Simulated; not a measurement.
## GaSb monolayer: optical mode 1 A1 against strain, fitted and tested on a withheld row

System: GaSb monolayer, 1 Ga and 1 Sb in the cell. From the study “GaSb monolayer: modes against biaxial strain in the plane of the sheet”.

Method: DFT LDA, scalar-relativistic, plane waves, PAW; PAW set soft_1. Settings shared by all rows: cutoff 420 eV, 9×9×1 k-mesh. At strain (%) 5 the gap on the mesh is under 0.05 eV, where mesh and smearing no longer suit, so this member is left out. These are harmonic frequencies at zero temperature: anharmonic shifts, linewidths and thermal expansion are left out. Spin-orbit coupling is left out, which can matter for the heavy elements here. The starting cell was built on a prototype and not taken from a measurement. The PAW files were made for PBE; the program adapts parts of them to the functional of the run, but their partial waves stay those of PBE, an approximation that was not tested in this session. Only the zone centre was solved, so an instability at another wavevector cannot show here.

Optical modes are counted from below at rest and tracked from member to member by their patterns, and modes that stay within 0.3 cm⁻¹ of each other stand once; labels, where given, are those at rest; members with a gap under 0.05 eV are left out; the cell is clamped and the atoms are relaxed.

Computed values, one withheld:

```csv
strain (%),optical mode 1 A1 (cm⁻¹)
-3,140.76
-2,?
-1,130.93
0,127.03
1,123.67
2,121.06
3,119.08
4,117.68
```

Choose a law, fit it, and give the withheld optical mode 1 A1 (strain = -2 %).

**Law.** A mode that keeps its pattern shifts smoothly with strain, linearly at first; a cubic holds the slope and its change. In symbols, ω = c0 + c1 x + c2 x² + c3 x³, x in %, with optical mode 1 A1 in cm⁻¹.

**Fit.** Least squares on 7 rows gives c0 = 126.998, c1 = -3.6134, c2 = 0.32337 and c3 = -4.5271e-4.

```csv
strain (%),computed,fit,computed − fit
-3,140.76,140.761,-0.001
-1,130.93,130.935,-0.005
0,127.03,126.998,0.032
1,123.67,123.708,-0.038
2,121.06,121.061,-0.001
3,119.08,119.056,0.024
4,117.68,117.689,-0.009
```

At zero strain the mode shifts by -3.61 cm⁻¹, or -2.85 %, for each percent of strain.

**Prediction.** At strain = -2 % the law predicts 135.522 cm⁻¹. The computed value is 135.55 cm⁻¹, 0.028 above the prediction (under 0.1 % of it). The row lies between fitted rows, so this is an interpolation. The miss is 1.3 times the rms residual of the fit, 0.021.

Wall times in the study that this comes from, which may hold more runs than are used here (LDA, GaSb, 2 atoms, k-mesh 9×9×1, cutoff 420 eV), all on 4 threads of Arm Neoverse V1, shared host:

| run | runs | wall time |
| --- | --- | --- |
| cell relaxation | 2 | 11 to 19 s each |
| DFPT phonons | 8 | 25 to 29 s each |
| relaxation of atoms | 7 | 7.2 to 12 s each |

[Logs are printed without paths, hosts, clocks, repeated set-up lines and the standing remarks that a program may print on its own settings, such as how far it seeks lower states.]

[Hosts, paths, dates, database ids (printed as entryN), source tags and the programs' standing remarks are cut or masked in the printed files.]
